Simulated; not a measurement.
# Bands, cutoff and cost in G0W0 for ZnCdTeSe (zincblende [001] superlattice) (Pmm2)

How do accuracy and time trade against each other in G0W0 on ZnCdTeSe (zincblende [001] superlattice) (Pmm2)?

Method: G0W0 on LDA, plane waves, PAW.

The structure was built from a prototype and need not be the compound's stable phase.

## (1) Starting point

It takes space group Pmm2 (No. 25, orthorhombic). Conventional cell: a = 4.207 Å, b = 4.255 Å, c = 6.018 Å, α = 90.00°, β = 90.00°, γ = 90.00°. Nearest to Cd lie 2 Se at 2.61 Å and 2 Te at 2.74 Å. Se has 2 Zn at 2.46 Å and 2 Cd at 2.61 Å nearest. Nearest to Zn lie 2 Se at 2.46 Å and 2 Te at 2.58 Å. Te has 2 Zn at 2.58 Å and 2 Cd at 2.74 Å nearest. It derives from CdSe. Farther neighbours and most contacts between anions are not listed.

The structure was relaxed with LDA. The runs that relaxed it are not among those shown. Spin-orbit coupling is left out unless a step names it. The default PAW set here is soft_2. Its files were made with PBE.

## (2) 81 empty bands, screening to 48 eV

G0W0 replaces the xc potential by the self-energy, built once from these orbitals. Only a window of levels is corrected, while the sums run over the empty bands that the input names.

Input file input.yaml:

```yaml
crystal:
  lattice:
    - [4.2553829614, 0.0, 0.0]
    - [0.0, 4.2068412928, 0.0]
    - [0.0, 0.0, 6.0177890768]
  atoms:
    - { symbol: Cd, position: [0.0, 0.0, 0.1438951984] }
    - { symbol: Se, position: [0.5, 0.0, 0.3947732569] }
    - { symbol: Zn, position: [0.5, 0.5, 0.6081278725] }
    - { symbol: Te, position: [0.0, 0.5, 0.8515535116] }
kpoints:
  mp_grid: { grid: [4, 4, 4] }
hamiltonian:
  xc: lda
scf:
  occupations: { method: fixed }
gw:
  n_empty_bands: 81
  ecut_chi: 48
  qp_bands: [v2, c2]
  qp_kpoints: band_edges
  screening: { model: contour_deformation }
```

Run with:

```bash
> dft run input.yaml --threads 3 --pin off --max-ram 92160MiB --backend cuda --events-out ev --progress --plain --runs-dir out --devices 1 --max-vram 13GiB
```

Numbers of over 12 decimals in the logs are rounded to 6 here.

Output:

```text
GPUs: using 1 of 1 available (devices: 1).
Engine: dft, x86_64-unknown-linux-gnu
Pseudopotentials: kind: paw
Pseudopotential: Cd, paw, valence charge 20, recommended cutoff 420 eV (normal), Cd.paw
Pseudopotential: Se, paw, valence charge 16, recommended cutoff 420 eV (normal), Se.paw
Pseudopotential: Zn, paw, valence charge 12, recommended cutoff 420 eV (normal), Zn.paw
Pseudopotential: Te, paw, valence charge 16, recommended cutoff 420 eV (normal), Te.paw
Functional definition: SPW92
  exchange = slater_x
  correlation = pw_c
device memory: the entry about to start is reckoned to put 1.5 GiB on a device that reports 38.5 GiB free (of which the cap on the GPU budget leaves the run 13.0 GiB)
GPU FFT provider: cuFFT
GPU libraries: cuBLAS 13.8.2, cuFFT 12.4.0, cuSOLVER 12.3.4
Crystal: 4 atoms, lattice volume = 107.729 Å³
Basis set: ecut = 420 eV, 2113 PW (Γ)
Bands: 39, of which v1, the nominal top of the filled ones, is band 32 counted from 1 (31 counted from 0)
Symmetry: 4 space group operations
Space group: Pmm2 (ITA 25), of the structure as read, at distance tolerance 4.8e-5 Å
k-points: 27 of 64 (time reversal used)
Non-local potential: Cd, projectors of the file, l = 0: 3, l = 1: 2, l = 2: 2, l = 3: 1
Non-local potential: Se, projectors of the file, l = 0: 2, l = 1: 2, l = 2: 3, l = 3: 1
Non-local potential: Zn, projectors of the file, l = 0: 2, l = 1: 2, l = 2: 3, l = 3: 1
Non-local potential: Te, projectors of the file, l = 0: 2, l = 1: 2, l = 2: 2, l = 3: 2
PAW form: soft (Blöchl's): semilocal exchange-correlation on the pseudo side does not see the compensation charge
PAW frozen core: Cd, regenerated for the run's functional, and the local potential with it (the file was generated under x = pbe(κ = 0.804, μ = 0.219515), c = pbe(β = 0.066725))
PAW frozen core: Se, regenerated for the run's functional, and the local potential with it (the file was generated under x = pbe(κ = 0.804, μ = 0.219515), c = pbe(β = 0.066725))
PAW frozen core: Zn, regenerated for the run's functional, and the local potential with it (the file was generated under x = pbe(κ = 0.804, μ = 0.219515), c = pbe(β = 0.066725))
PAW frozen core: Te, regenerated for the run's functional, and the local potential with it (the file was generated under x = pbe(κ = 0.804, μ = 0.219515), c = pbe(β = 0.066725))
PAW one-centre angular grid: Cd, 590 points (default); XC on 64 Gauss nodes
PAW one-centre angular grid: Se, 590 points (default); XC on 64 Gauss nodes
PAW one-centre angular grid: Zn, 590 points (default); XC on 64 Gauss nodes
PAW one-centre angular grid: Te, 590 points (default); XC on 64 Gauss nodes
Initial density: superposition of atomic densities (neutral atoms: chi_scale 0, normalization atom), corrected by the library's trained network
Initial wavefunctions: pseudopotential atomic-orbital guess
GPU buffer pool allocated for 40500 grid points (all kernels)
GPU transforms: local potential and band sums: pruned to the plane-wave sphere, on 30×30×45
Functional: x = slater, c = lda
SCF iter   1: F=—  HF=-23576.404139 eV  |F-HF|=—  |Δ(HF+E_count)|=         —  Δρ=5.87e-3  dr2=2.34e-2  ethr=1.77e-3  ⟨swp⟩=4.6  Hψ=3413  notcnv=0  defer=124
preconditioner: auto → Resta (q_TF=auto, 2.501 Å⁻¹)  ε∞=4.6  [insulator: Δε(μ)=0.453 eV  Ē_g=11.308 eV  n_scr=28 (ndim 8)  ℏωp=21.5 eV  f_vac=0.140  ε∞_Penn≈4.6]
SCF iter   2: F=—  HF=-23576.397072 eV  |F-HF|=—  |Δ(HF+E_count)|=   7.07e-3  Δρ=2.44e-3  dr2=4.14e-3  ethr=3.66e-5  ⟨swp⟩=2.0  Hψ=1960  notcnv=0  defer=135
SCF iter   3: F=—  HF=-23576.396411 eV  |F-HF|=—  |Δ(HF+E_count)|=   6.61e-4  Δρ=1.06e-3  dr2=7.23e-4  ethr=6.47e-6  ⟨swp⟩=2.0  Hψ=1323  notcnv=0  defer=135
SCF iter   4: F=—  HF=-23576.396373 eV  |F-HF|=—  |Δ(HF+E_count)|=   3.83e-5  Δρ=4.65e-4  dr2=1.78e-4  ethr=1.13e-6  ⟨swp⟩=2.0  Hψ=1329  notcnv=0  defer=133
SCF iter   5: F=—  HF=-23576.396300 eV  |F-HF|=—  |Δ(HF+E_count)|=   7.25e-5  Δρ=1.14e-4  dr2=1.80e-5  ethr=2.78e-7  ⟨swp⟩=2.0  Hψ=1272  notcnv=0  defer=117
SCF iter   6: F=—  HF=-23576.396305 eV  |F-HF|=—  |Δ(HF+E_count)|=   4.35e-6  Δρ=3.95e-5  dr2=2.21e-6  ethr=2.82e-8  ⟨swp⟩=2.6  Hψ=1626  notcnv=0  defer=85
SCF iter   7: F=—  HF=-23576.396305 eV  |F-HF|=—  |Δ(HF+E_count)|=   7.40e-7  Δρ=1.12e-5  dr2=2.29e-7  ethr=3.45e-9  ⟨swp⟩=2.1  Hψ=1720  notcnv=0  defer=85
SCF iter   8: F=-23576.396305 eV  HF=-23576.396305 eV  |F-HF|=4.97e-9  |Δ(HF+E_count)|=  2.33e-10  Δρ=4.49e-6  dr2=3.21e-8  ethr=1.56e-10  ⟨swp⟩=10.7  Hψ=4565  notcnv=0
SCF 1 converged in 8 iterations: F = -23576.396305 eV  dr2 = 3.21e-8
  greatest PAW one-centre occupation: 1.000 electrons in one spin orbital (limit 2), on the Cd atom at site 0 (counted from 0), in its partial waves of l = 0
device memory: the entry about to start is reckoned to put 1.5 GiB (of the 1.6 GiB reckoned in all, the device holds 0.2 GiB already) on a device that reports 38.3 GiB free (of which the cap on the GPU budget leaves the run 12.9 GiB)
NSCF: frozen V_eff on 27 k-points, pencils in batches of 32, up to order 156
[...]
E_nonlocal   = -236.216027
  E_hartree    = 4688.228271
  E_xc         = -539.098085
  E_vxc        = -479.128934  (∫ρ·V_xc dr)
  E_paw        = -12041.032282  (= ΣΔE_a)
  E_vpaw       = -1109.050929  (= ΣTr[D̂ρ^β])
  E_aug_tail   = -0.001111  (compensation charges beyond the density's cutoff)
  E_ewald      = -6749.376423
  E_core_change = 5.219734  (= ΣΔE_core)
  E_smearing   = -0.000000  (= −TS)
  E_closure    = 0.000000  (closes the sum)
  Σ components = -23576.396305   (vs F -23576.396305, Δ=0.00e0)
--- Band table (eV; the first three rows and the last of 27) ---
  k-point 0: bands = [... 28 lower, 5.3297, 7.4555, 7.6317, 7.8076, 8.2759, 10.2555, 10.5566, 12.6525, ... 3 higher]
  k-point 1: bands = [... 28 lower, 5.5618, 6.1472, 7.2063, 7.4493, 9.5809, 10.3886, 10.8919, 12.0465, ... 3 higher]
  k-point 2: bands = [... 28 lower, 5.7121, 5.9805, 6.6214, 7.0454, 10.4408, 10.6915, 11.1391, 11.6201, ... 3 higher]
  k-point 26: bands = [... 28 lower, 4.7566, 4.8473, 4.9894, 5.0917, 12.2328, 12.2649, 12.4740, 12.7807, ... 3 higher]
--- G₀W₀: contour deformation, 8 samples at zero and on the imaginary axis and 1 off it, 64 q-points, 81 empty bands' worth ---
  eigenvalues of the whole cell's RPA ε∞ on this k-mesh (on a slab, of 1 + 4πα/V) = 15.6844, 24.6132, 41.7767; static W/v taken at q = 0 is 0.031855
  gw.qp_kpoints: band_edges: 11 of 27 stored k-points solved, in 1 pass; an edge of the gap read off the rows below is read off those points alone
    valence top: of the k-points left out ik 11 came nearest to being solved in a further pass, in band 32 (counted from 1, as in the quasiparticle table): it holds the edge there only if its correction is more favourable than any solved in that band by at least 0.553 eV; those differ by 0.145 eV
    conduction bottom: of the k-points left out ik 4 came nearest to being solved in a further pass, in band 33 (counted from 1, as in the quasiparticle table): it holds the edge there only if its correction is more favourable than any solved in that band by at least 0.737 eV; those differ by 0.698 eV
  `?` marks the rows in doubt; gw_qp.tsv's column doubts and the gw_qp event give each row's grounds
    ik  band        ε_KS         Σx   Σc(E_QP)       V_xc       Z   E_QP_lin       E_QP  E_QP is
     0    31      7.6317   -19.7290     2.1038   -17.6877  0.7319     7.6938     7.6942  root
     0    32      7.8076   -19.0863     2.0108   -17.1622  0.7325     7.8937     7.8943  root
     0    33      8.2759    -9.9235    -3.0946   -14.1392  0.7501     9.2135     9.3970  root ?
     0    34     10.2555    -7.8185    -3.6356   -12.0024  0.7466    10.8523    10.8038  root
     1    31      7.2063   -18.9885     2.1580   -16.8421  0.7281     7.2178     7.2179  root
     1    32      7.4493   -18.2640     2.0388   -16.2771  0.7295     7.5010     7.5013  root
     1    33      9.5809   -10.2621    -2.9869   -14.3082  0.7417    10.3885    10.6402  root ?
     1    34     10.3886    -7.9761    -3.7119   -12.2910  0.7449    11.0570    10.9917  root
     3    31      6.7239   -18.3965     2.1445   -16.2458  0.7250     6.7177     6.7177  root
     3    32      7.4195   -19.3620     2.1452   -17.2604  0.7301     7.4628     7.4631  root
     3    33     10.0136    -9.7913    -3.2964   -14.1749  0.7413    10.8934    11.1008  root ?
     3    34     10.5256    -7.9085    -3.7704   -12.2910  0.7436    11.2062    11.1376  root ?
     8    31      6.8015   -18.5854     2.1280   -16.4395  0.7280     6.7836     6.7836  root
     8    32      6.9048   -17.9310     2.1305   -15.7772  0.7266     6.8815     6.8815  root
     8    33      9.1815    -9.0052    -3.2566   -13.3299  0.7489    10.0079    10.2495  root ?
     8    34      9.8505    -8.7701    -3.4717   -13.3495  0.7465    10.7697    10.9582  root ?
     9    31      6.6649   -18.4906     2.2009   -16.2662  0.7234     6.6415     6.6415  root
     9    32      7.6619   -18.6030     2.0195   -16.6620  0.7313     7.7399     7.7404  root
     9    33      9.7360    -9.3187    -3.2702   -13.6579  0.7404    10.5712    10.8050  root ?
     9    34     11.0321    -8.4897    -3.5045   -13.0446  0.7420    11.8162    12.0825  root ?
    10    31      7.0784   -19.0986     2.1462   -16.9784  0.7278     7.1043     7.1044  root
    10    32      7.4708   -18.0768     2.0271   -16.1132  0.7297     7.5340     7.5344  root
    10    33      9.5638    -8.7917    -3.3721   -13.2461  0.7441    10.4301    10.6461  root ?
    10    34     11.0311    -8.3914    -3.5773   -13.0243  0.7406    11.8318    12.0867  root ?
    18    31      6.0110   -19.8666     2.7415   -17.0145  0.7144     5.8993     5.9003  root
    18    32      7.3933   -17.5024     1.9986   -15.5659  0.7293     7.4551     7.4554  root
    18    33     10.3887    -8.5953    -3.7052   -13.3872  0.7338    11.2747    11.4755  root ?
    18    34     11.7939    -9.6896    -4.0002   -14.9048  0.7268    12.8689    13.0090  root ?
    19    31      6.0172   -19.8686     2.7408   -17.0173  0.7146     5.9056     5.9067  root
    19    32      7.4402   -17.5604     1.9927   -15.6408  0.7297     7.5128     7.5133  root
    19    33      9.7954    -9.0483    -3.3720   -13.4957  0.7400    10.6485    10.8709  root ?
    19    34     10.9550    -9.5382    -3.6893   -14.3787  0.7390    11.9482    12.1062  root ?
    20    31      6.7441   -18.0348     2.0956   -15.9996  0.7279     6.8042     6.8045  root
    20    32      7.4891   -17.6275     1.9887   -15.7236  0.7303     7.5732     7.5738  root
    20    33      9.0648    -8.5606    -3.2339   -12.8590  0.7469     9.8827    10.1292  root ?
    20    34     10.1484    -9.1723    -3.5758   -13.8779  0.7476    11.1046    11.2782  root ?
    22    31      5.8850   -18.1429     2.5630   -15.4810  0.7121     5.7854     5.7861  root
    22    32      6.3062   -17.0368     2.1843   -14.8505  0.7209     6.3043     6.3043  root
    22    33     10.6813    -8.1456    -3.7211   -12.4968  0.7432    11.3867    11.3114  root ?
    22    34     10.7326    -8.1600    -3.7949   -12.5813  0.7444    11.4328    11.3589  root ?
    24    31      5.5587   -16.6671     2.4958   -14.1286  0.7065     5.5158     5.5160  root
    24    32      5.7042   -16.5011     2.2692   -14.1735  0.7162     5.6456     5.6458  root
    24    33     10.0148    -6.9301    -3.5329   -10.8862  0.7528    10.4696    10.4379  root
    24    34     10.1784    -6.6229    -3.5277   -10.5410  0.7534    10.5920    10.5688  root
[key lines of the parts left out:]
SCF converged after 8 iterations
Free energy (F): -23576.396305 eV
Fermi energy:    7.807605 eV
```

Run time: 23 s. Hardware: 1 × NVIDIA H100 80GB HBM3 (shared by 6 runs) with 3 threads of AMD EPYC 7R13 (Zen 3), shared host; peak memory 1.2 GiB.

The column dr2 measures how far the density is from self-consistency, as an energy; F and HF (Harris–Foulkes) agree once it is small.

Numbers from this step:

| Property | Result |
| --- | --- |
| bands summed | 113 |
| RPA ε∞ on this mesh (eigenvalues) | 15.68, 24.61, 41.78 |
| plane waves in the screening matrix | 91 |
| q-points in the mesh | 64 |
| G0W0 gap on the mesh | 1.503 eV |
| k of the valence top | 0, 0, 0 |
| k of the conduction bottom | 0, 0, 0 |
| starting gap on the mesh | 0.4683 eV |
| Z at the valence top | 0.7325 |
| Z at the conduction bottom | 0.7501 |
| least direct G0W0 gap on the computed points | 1.503 eV |

The gap on the mesh goes from 0.47 eV to 1.50 eV, a correction of +1.03 eV. The program marks an edge row as in doubt. Between the two edge states, bare exchange in place of the xc potential would open the gap by 6.14 eV, and correlation takes back 5.11 eV.

## (3) 321 empty bands, screening to 120 eV

Another rung: the empty bands reach about as high as the screening cutoff, so the two stay in balance.

Changes to input.yaml since step 2:

```diff
@@ -17,4 +17,4 @@
 gw:
-  n_empty_bands: 81
-  ecut_chi: 48
+  n_empty_bands: 321
+  ecut_chi: 120.0
   qp_bands: [v2, c2]
```

Output:

```text
GPUs: using 1 of 1 available (devices: 1).
[...]
GPU FFT provider: cuFFT
GPU libraries: cuBLAS 13.8.2, cuFFT 12.4.0, cuSOLVER 12.3.4
Crystal: 4 atoms, lattice volume = 107.729 Å³
Basis set: ecut = 420 eV, 2113 PW (Γ)
Bands: 39, of which v1, the nominal top of the filled ones, is band 32 counted from 1 (31 counted from 0)
Symmetry: 4 space group operations
[...]
k-points: 27 of 64 (time reversal used)
[...]
GPU buffer pool allocated for 40500 grid points (all kernels)
[...]
SCF iter   1: F=—  HF=-23576.404139 eV  |F-HF|=—  |Δ(HF+E_count)|=         —  Δρ=5.87e-3  dr2=2.34e-2  ethr=1.77e-3  ⟨swp⟩=4.6  Hψ=3413  notcnv=0  defer=124
[...]
SCF iter   8: F=-23576.396305 eV  HF=-23576.396305 eV  |F-HF|=4.97e-9  |Δ(HF+E_count)|=  2.33e-10  Δρ=4.49e-6  dr2=3.21e-8  ethr=1.56e-10  ⟨swp⟩=10.7  Hψ=4565  notcnv=0
SCF 1 converged in 8 iterations: F = -23576.396305 eV  dr2 = 3.21e-8
[...]
NSCF: frozen V_eff on 27 k-points, pencils in batches of 32, up to order 156
[...]
NSCF: frozen V_eff on 27 k-points
G₀W₀ screening: q 1/27
[... further progress lines ...]
SCF converged after 8 iterations
Free energy (F): -23576.396305 eV
[...]
Internal energy: -23576.396305 eV  (E = F + TS)
E sigma→0 (E₀):  -23576.396305 eV
Fermi energy:    7.807605 eV
[...]
--- Band table (eV; the first three rows and the last of 27) ---
  k-point 0: bands = [... 28 lower, 5.3297, 7.4555, 7.6317, 7.8076, 8.2759, 10.2555, 10.5566, 12.6525, ... 3 higher]
  k-point 1: bands = [... 28 lower, 5.5618, 6.1472, 7.2063, 7.4493, 9.5809, 10.3886, 10.8919, 12.0465, ... 3 higher]
  k-point 2: bands = [... 28 lower, 5.7121, 5.9805, 6.6214, 7.0454, 10.4408, 10.6915, 11.1391, 11.6201, ... 3 higher]
  k-point 26: bands = [... 28 lower, 4.7566, 4.8473, 4.9894, 5.0917, 12.2328, 12.2649, 12.4740, 12.7807, ... 3 higher]
[...]
0    31      7.6317   -19.7290     1.6939   -17.6877  0.7267     7.2687     7.2843  root
     0    32      7.8076   -19.0863     1.5872   -17.1622  0.7276     7.4565     7.4707  root
     0    33      8.2759    -9.9235    -3.7614   -14.1392  0.7483     8.7773     8.7302  root
     0    34     10.2555    -7.8185    -3.8813   -12.0024  0.7453    10.5689    10.5580  root
     1    31      7.2063   -18.9885     1.7759   -16.8421  0.7235     6.8167     6.8357  root
     1    32      7.4493   -18.2640     1.6338   -16.2771  0.7253     7.0797     7.0963  root
     1    33      9.5809   -10.2621    -3.6749   -14.3082  0.7391     9.9715     9.9522  root
     1    34     10.3886    -7.9761    -3.9760   -12.2910  0.7434    10.7424    10.7276  root
[...]
19    34     10.9550    -9.5382    -4.3534   -14.3787  0.7364    11.4786    11.4421  root ?
[...]
20    34     10.1484    -9.1723    -4.2418   -13.8779  0.7455    10.6686    10.6122  root ?
[...]
24    31      5.5587   -16.6671     2.1322   -14.1286  0.7034     5.1255     5.1524  root
    24    32      5.7042   -16.5011     1.9167   -14.1735  0.7136     5.2655     5.2933  root
    24    33     10.0148    -6.9301    -3.7245   -10.8862  0.7522    10.2518    10.2463  root
    24    34     10.1784    -6.6229    -3.7063   -10.5410  0.7526    10.3946    10.3901  root
```

Elapsed: 42 s, on 1 × NVIDIA H100 80GB HBM3 (shared by 6 runs) with 3 threads; peak memory 2 GiB.

Numbers from this step:

```yaml
bands_summed: 353
rpa_eps_infinity_on_this_mesh_eigenvalues: 15.63, 24.55, 41.69
plane_waves_in_the_screening_matrix: 319
q_points_in_the_mesh: 64
g0w0_gap_on_the_mesh: 1.260 eV
k_of_the_valence_top: 0, 0, 0
k_of_the_conduction_bottom: 0, 0, 0
starting_gap_on_the_mesh: 0.4683 eV
z_at_the_valence_top: 0.7276
z_at_the_conduction_bottom: 0.7483
least_direct_g0w0_gap_on_the_computed_points: 1.260 eV
```

Against the run with 4×4×4 mesh, 81 empty bands, screening to 48 eV, the gap moves by −0.24 eV.

## (4) Convergence and cost

Times are wall times on 1 × NVIDIA H100 80GB HBM3 (shared by 6 runs) with 3 threads of AMD EPYC 7R13 (Zen 3), shared host, good to a factor of about two.

```
 mesh        files            frequency  bands summed  cutoff (eV)  start (eV)  G0W0 (eV)  time  host memory (GiB)
4×4×4  default PAW  contour deformation           113           48       0.468      1.503  23 s                1.2
4×4×4  default PAW  contour deformation           353          120       0.468      1.260  42 s                2.0
```

The parts of the quasiparticle energy at the two band edges (eV; QP = start + Σx + Σc − Vxc):

```
      run               edge  start      Σx     Σc     Vxc     Z    QP
113 bands        valence top   7.81  -19.09   2.01  -17.16  0.73  7.89
113 bands  conduction bottom   8.28   -9.92  -3.09  -14.14  0.75  9.40
353 bands        valence top   7.81  -19.09   1.59  -17.16  0.73  7.47
353 bands  conduction bottom   8.28   -9.92  -3.76  -14.14  0.75  8.73
```

## (5) What came out

* 113 bands, 48 eV: 1.503 eV
* 353 bands, 120 eV: 1.260 eV
* mesh and start: 4×4×4, LDA

**Reading.** From 113 to 353 bands the gap moves by −0.24 eV. Σc changes by −0.42 eV at the valence top and −0.67 eV at the conduction bottom, so the levels themselves move more than the gap between them. The 4×4×4 mesh is coarse for this cell (its supercell is 17 Å along the shortest edge). The RPA ε∞ on it, from the LDA start, is 15.63, 24.55 and 41.69; such meshes misread the long-range screening, most where the gap is narrow. The RPA ε∞ on this mesh reaches over 25; with a narrow direct gap a coarse mesh can overstate it, and the correction is then too small. The many-body steps are scalar-relativistic: spin-orbit coupling is not in them.

[Paths, hosts, dates, memory and timing lines, banners, echoed tables and standing remarks are left out of the program output.]

[Logs are printed without paths, hosts, clocks, repeated set-up lines and the standing remarks that a program may print on its own settings, such as how far it seeks lower states.]

[Runs of the session that timed out or met a known fault of the program may be left out.]

[Cells called generated may have been cut or substituted from an entry of the Crystallography Open Database or the Materials Project.]

[Hosts, paths, dates, database ids (printed as entryN), source tags and the programs' standing remarks are cut or masked in the printed files.]
